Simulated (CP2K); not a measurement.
# Core excitations of pyrazine

Aim: the absorption lines of gas-phase pyrazine (C K edge), atom by atom, and how they depend on functional, basis and the core-level correction.

Calculated with CP2K 2026.2; linear-response TDDFT with core-valence separation, all-electron GAPW.

Most raw output is cut from this account.

**1. The structure**

Bond lengths: C1–C2 1.385 Å, C2–N3 1.353 Å, N3–C4 1.353 Å, C4–C5 1.385 Å, C1–N6 1.353 Å, C5–N6 1.353 Å, C1–H7 1.084 Å, C2–H8 1.084 Å, C4–H9 1.084 Å, C5–H10 1.084 Å. Angles: C1–C2–N3 122.4°, C1–C2–H8 121.5°, N3–C2–H8 116.1°, C2–C1–N6 122.4°, C2–C1–H7 121.5°, N6–C1–H7 116.1°, C2–N3–C4 115.2°, N3–C4–C5 122.4°, N3–C4–H9 116.1°, C5–C4–H9 121.5°, C4–C5–N6 122.4°, C4–C5–H10 121.5°, N6–C5–H10 116.1°, C1–N6–C5 115.2°.

**2. Geometry**

The start structure is a rough guess, built from the bonding pattern.

Contents of run.inp:

```
&GLOBAL
  PROJECT mol
  RUN_TYPE GEO_OPT
  PRINT_LEVEL LOW
  PREFERRED_DIAG_LIBRARY SCALAPACK
&END GLOBAL
&MOTION
  &GEO_OPT
    OPTIMIZER BFGS
    MAX_ITER 60
    MAX_FORCE 6.0E-4
    MAX_DR 6.0E-3
    RMS_DR 3.0E-3
  &END GEO_OPT
&END MOTION
&FORCE_EVAL
  &DFT
    BASIS_SET_FILE_NAME BASIS_MOLOPT_UZH
    POTENTIAL_FILE_NAME POTENTIAL_UZH
    CHARGE 0
    &MGRID
      CUTOFF 320
      REL_CUTOFF 40
    &END MGRID
    &SCF
      EPS_SCF 1.0E-6
      MAX_SCF 60
    &END SCF
    &XC
      &XC_FUNCTIONAL PBE
      &END XC_FUNCTIONAL
    &END XC
  &END DFT
  &SUBSYS
    &CELL
      ABC 12 12 12
      PERIODIC XYZ
    &END CELL
    &TOPOLOGY
      &CENTER_COORDINATES
      &END CENTER_COORDINATES
    &END TOPOLOGY
    &COORD
      C     1.109200   -0.743000    0.036900
      C     1.171600    0.640700    0.020900
      N     0.063900    1.416300   -0.016400
      C    -1.109200    0.743000   -0.036900
      C    -1.171600   -0.640700   -0.020900
      N    -0.063900   -1.416300    0.016400
      H     2.006200   -1.350500    0.066800
      H     2.119800    1.165500    0.037700
      H    -2.006200    1.350500   -0.066800
      H    -2.119800   -1.165500   -0.037700
    &END COORD
    &KIND C
      BASIS_SET TZV2P-MOLOPT-PBE-GTH-q4
      POTENTIAL GTH-PBE-q4
    &END KIND
    &KIND N
      BASIS_SET TZV2P-MOLOPT-PBE-GTH-q5
      POTENTIAL GTH-PBE-q5
    &END KIND
    &KIND H
      BASIS_SET TZV2P-MOLOPT-PBE-GTH-q1
      POTENTIAL GTH-PBE-q1
    &END KIND
  &END SUBSYS
&END FORCE_EVAL
```

On the command line:

```console
> OMP_NUM_THREADS=4 cp2k.psmp -i run.inp -o run.out
```

The job ended after 58 s (4 threads of Arm Neoverse V1, shared host; peak memory 1.1 GiB).

The optimisation converged. Bond lengths (Å): C1–C2 1.398, C1–N6 1.342, C2–N3 1.343, N3–C4 1.342, C4–C5 1.398, C5–N6 1.343, C–H 1.093.

**3. C K edge, PBEh(45%), aug-cc-pVDZ**

One atom of each bonding pattern is excited: C1 (bonded to C, N and H), counted 4 times.

Contents of run.inp:

```
&GLOBAL
  PROJECT mol
  RUN_TYPE ENERGY
  PRINT_LEVEL LOW
  PREFERRED_DIAG_LIBRARY SCALAPACK
&END GLOBAL
&FORCE_EVAL
  &DFT
    BASIS_SET_FILE_NAME EMSL_BASIS_SETS
    POTENTIAL_FILE_NAME POTENTIAL
    AUTO_BASIS RI_XAS MEDIUM
    CHARGE 0
    &MGRID
      CUTOFF 300
      REL_CUTOFF 50
      NGRIDS 5
    &END MGRID
    &QS
      METHOD GAPW
    &END QS
    &POISSON
      PERIODIC NONE
      PSOLVER WAVELET
    &END POISSON
    &SCF
      SCF_GUESS ATOMIC
      EPS_SCF 1.0E-07
      MAX_SCF 60
    &END SCF
    &XC
      &XC_FUNCTIONAL
        &HYB_GGA_XC_PBEH
          _BETA 0.45
        &END HYB_GGA_XC_PBEH
      &END XC_FUNCTIONAL
      &HF
        FRACTION 0.45
        &MEMORY
          MAX_MEMORY 6000
        &END MEMORY
      &END HF
    &END XC
    &XAS_TDP
      &DONOR_STATES
        DEFINE_EXCITED BY_INDEX
        ATOM_LIST 1
        STATE_TYPES 1s
        N_SEARCH 6
        LOCALIZE
      &END DONOR_STATES
      TAMM_DANCOFF T
      N_EXCITED 30
      GRID C 150 200
      &KERNEL
        RI_REGION 3
        &XC_FUNCTIONAL
          &HYB_GGA_XC_PBEH
            _BETA 0.45
          &END HYB_GGA_XC_PBEH
        &END XC_FUNCTIONAL
        &EXACT_EXCHANGE
          FRACTION 0.45
        &END EXACT_EXCHANGE
      &END KERNEL
    &END XAS_TDP
    &LOCALIZE
    &END LOCALIZE
  &END DFT
  &SUBSYS
    &CELL
      ABC 13 13 13
      PERIODIC NONE
    &END CELL
    &TOPOLOGY
      &CENTER_COORDINATES
      &END CENTER_COORDINATES
    &END TOPOLOGY
    &COORD
      C     1.106434   -0.746734    0.040622
      C     1.165447    0.650305    0.017777
      N     0.059523    1.411278   -0.025549
      C    -1.106434    0.746734   -0.040622
      C    -1.165447   -0.650305   -0.017777
      N    -0.059523   -1.411278    0.025549
      H     2.016957   -1.350186    0.070492
      H     2.126305    1.170465    0.035292
      H    -2.016957    1.350186   -0.070492
      H    -2.126305   -1.170465   -0.035292
    &END COORD
    &KIND C
      BASIS_SET aug-cc-pVDZ
      POTENTIAL ALL
    &END KIND
    &KIND N
      BASIS_SET aug-cc-pVDZ
      POTENTIAL ALL
    &END KIND
    &KIND H
      BASIS_SET aug-cc-pVDZ
      POTENTIAL ALL
    &END KIND
  &END SUBSYS
&END FORCE_EVAL
```

It took 47 s on 4 threads; peak memory 2 GiB.

174 basis functions. The leading line of an atom is its first one with 35 % of the strongest within 2.5 eV of its lowest line over the strength cut. The first lines with a strength over 0.0015, states within 0.01 eV together:

| atom | energy (eV) | states | strength, one atom |
| --- | --- | --- | --- |
| C1 (bonded to C, N and H), 4 alike | 281.61 | 1 | 0.0522 |
|  | 283.35 | 1 | 0.0037 |
|  | 285.38 | 1 | 0.0125 |
|  | 286.45 | 1 | 0.0028 |
|  | 287.02 | 2 | 0.0069 |
|  | 287.61 | 1 | 0.0042 |
|  | 288.22 | 1 | 0.0069 |

On this uncorrected scale the thresholds (GW2X ionisation energy less its shift, from the run below) lie at C1 287.4 eV; lines above them are discretised continuum.

Broadened with Gaussians of full width 0.5 eV, alike atoms added (oscillator strength per eV; rows of zeros left out):

| E (eV) | sum |
| --- | --- |
| 281.00 | 0.007 |
| 281.25 | 0.098 |
| 281.50 | 0.346 |
| 281.75 | 0.310 |
| 282.00 | 0.070 |
| 282.25 | 0.004 |
| 282.75 | 0.001 |
| 283.00 | 0.007 |
| 283.25 | 0.025 |
| 283.50 | 0.022 |
| 283.75 | 0.005 |
| 284.75 | 0.001 |
| 285.00 | 0.019 |
| 285.25 | 0.078 |
| 285.50 | 0.080 |
| 285.75 | 0.021 |
| 286.00 | 0.004 |
| 286.25 | 0.014 |
| 286.50 | 0.027 |
| 286.75 | 0.037 |
| 287.00 | 0.056 |
| 287.25 | 0.041 |
| 287.50 | 0.036 |
| 287.75 | 0.038 |
| 288.00 | 0.053 |
| 288.25 | 0.073 |
| 288.50 | 0.058 |
| 288.75 | 0.051 |
| 289.00 | 0.027 |
| 289.25 | 0.025 |
| 289.50 | 0.052 |
| 289.75 | 0.083 |
| 290.00 | 0.056 |
| 290.25 | 0.025 |
| 290.50 | 0.011 |
| 290.75 | 0.008 |
| 291.00 | 0.036 |
| 291.25 | 0.067 |
| 291.50 | 0.084 |
| 291.75 | 0.087 |
| 292.00 | 0.069 |
| 292.25 | 0.052 |

**4. GW2X correction, C K edge**

Changed: GW2X switched on. The orbitals of the earlier run with this functional and basis are copied in, so most of the SCF is skipped.

run.inp, as its differences from that of step 3:

```diff
@@ -25,3 +25,3 @@
     &SCF
-      SCF_GUESS ATOMIC
+      SCF_GUESS RESTART
       EPS_SCF 1.0E-07
@@ -64,2 +64,4 @@
       &END KERNEL
+      &GW2X
+      &END GW2X
     &END XAS_TDP
```

Wall time 16 s (4 threads); peak memory 1.9 GiB; 41 s of CPU time.

The closing ENERGY line (-262.700 Ha) differs from the SCF total energy (-264.057 Ha); it is printed after the GW2X step and isn't used here.

Against PBEh(45%) in aug-cc-pVDZ, the leading line moves by +5.72 eV, to 287.33 eV.

| atom | GW2X shift (eV) | core ionisation energy (eV) | leading line (eV) | term value (eV) |
| --- | --- | --- | --- | --- |
| C1 | 5.73 | 293.14 | 287.33 | 5.81 |

**5. Another basis, C K edge**

Changed: basis from aug-cc-pVDZ to aug-pc-1.

run.inp, as its differences from that of step 3:

```diff
@@ -90,3 +90,3 @@
     &KIND C
-      BASIS_SET aug-cc-pVDZ
+      BASIS_SET aug-pc-1
       POTENTIAL ALL
@@ -94,3 +94,3 @@
     &KIND N
-      BASIS_SET aug-cc-pVDZ
+      BASIS_SET aug-pc-1
       POTENTIAL ALL
@@ -98,3 +98,3 @@
     &KIND H
-      BASIS_SET aug-cc-pVDZ
+      BASIS_SET aug-pc-1
       POTENTIAL ALL
```

It took 47 s on 4 threads; peak memory 2 GiB; 2 min of CPU time.

Against PBEh(45%) in aug-cc-pVDZ, the leading line moves by -0.28 eV, to 281.33 eV; the strength of C1's goes from 0.0522 to 0.0551.

| atom | energy (eV) | states | strength, one atom |
| --- | --- | --- | --- |
| C1 (bonded to C, N and H), 4 alike | 281.33 | 1 | 0.0551 |
|  | 283.09 | 1 | 0.0037 |
|  | 285.12 | 1 | 0.0127 |
|  | 286.15 | 1 | 0.0029 |

**6. The C K edge level by level**

| level | exact exchange (%) | C1 (eV) |
| --- | --- | --- |
| PBEh(45%) | 45 | 281.61 |
| PBEh(45%) + GW2X | 45 | 287.33 |

Leading lines.

**7. Results**

| Item | Value |
| --- | --- |
| C 1s ionisation energy, PBEh(45%) + GW2X | C1 293.14 eV |
| C K edge, leading lines, PBEh(45%) + GW2X | C1 287.33 eV |

What this shows: Lines are vertical, at one geometry, with no vibrational structure. GW2X ionisation energies and lines can be off by 1 to 2 eV either way, and a good line position may hide errors that cancel. These values hold no scalar relativity, about 0.1 eV for C 1s. Rydberg lines, and the discretised continuum above threshold, depend on the basis and the box.

[Logs are printed without paths, hosts, clocks, repeated set-up lines and the standing remarks that a program may print on its own settings, such as how far it seeks lower states.]

[Hosts, paths, dates, database ids (printed as entryN), source tags and the programs' standing remarks are cut or masked in the printed files.]
